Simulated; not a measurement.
## 2H-MoSSe bilayer, 2H (AA'): dipole of the cell against applied field, fitted and tested on a withheld row

System: 2H-MoSSe bilayer, 2H (AA'), 2 Se, 2 Mo and 2 S in the cell. Cell as run: a = 3.214, b = 3.214, c = 27.458 Å, angles 90.0, 90.0, 120.0°, 6 atoms. From the study “2H-MoSSe bilayer (2H stacking) in a perpendicular field”.

Method: plane-wave DFT, PBE-D3(BJ), built-in PAW; response to a field along the normal, atoms held. The program's warnings: xc potential rough in thin density. Semilocal functionals give gaps that are too small, and excitons are not included. Spin-orbit coupling is left out, which matters for the bands of elements this heavy.

Results; the value marked ? is withheld:

| applied field (V/Å) | dipole of the cell (e·Å) |
| --- | --- |
| -0.1 | -0.1229 |
| 0 | -0.0695 |
| 0.1 | -0.0160 |
| 0.2 | ? |
| 0.3 | 0.0911 |

**Question.** Fit the rows given and predict the dipole of the cell at applied field = 0.2 V/Å.

**Law.** In a weak field the induced dipole is proportional to the field, so the points should lie on a straight line whose intercept is the permanent dipole. In symbols, p = c0 + c1 F, with dipole of the cell in e·Å.

**Fit.** Least squares on 4 rows: the means are 0.075 for F and -0.029325 for the value; the sums about the means are Sxx = 0.0875 and Sxy = 0.0468175. So c1 = Sxy/Sxx = 0.535057 and c0 = -0.029325 − c1 × 0.075 = -0.069454.

| applied field (V/Å) | computed | fit | computed − fit |
| --- | --- | --- | --- |
| -0.1 | -0.1229 | -0.12296 | 0.00006 |
| 0 | -0.0695 | -0.06945 | -0.00005 |
| 0.1 | -0.0160 | -0.01595 | -0.00005 |
| 0.3 | 0.0911 | 0.09106 | 0.00004 |

The slope, 0.535 e Å²/V, is the response of the cell; times 14.40 eV Å it is a polarisability volume α of 7.7 Å³. Over the cell's area of 8.947 Å², 4πα/A = 10.8 Å, which in a slab model is d (1 − 1/ε).

**Prediction.** At applied field = 0.2 V/Å the law predicts 0.03756 e·Å. The computed value is 0.0375 e·Å, within one unit of its last digit of the prediction. The row lies between fitted rows, so this is an interpolation. The miss is of the size of the rounding of the printed values.

Wall times in the study that this comes from, which may hold more runs than are used here (PBE-D3(BJ), MoSeS, 6 atoms, k-mesh 18×18×1, cutoff 420 eV), all on 2 threads of AMD EPYC (Zen 3), shared host:

| run | runs | wall time |
| --- | --- | --- |
| SCF, bands and DOS | 1 | 73 s |
| SCF and bands | 4 | 64 to 71 s each |

[Hosts, paths, dates, database ids (printed as entryN), source tags and the programs' standing remarks are cut or masked in the printed files.]

[Maps of the electrostatic potential energy from the program leave out the sawtooth potential of an applied field or a dipole correction, so their vacuum need not be flat; planar profiles and work functions include it.]
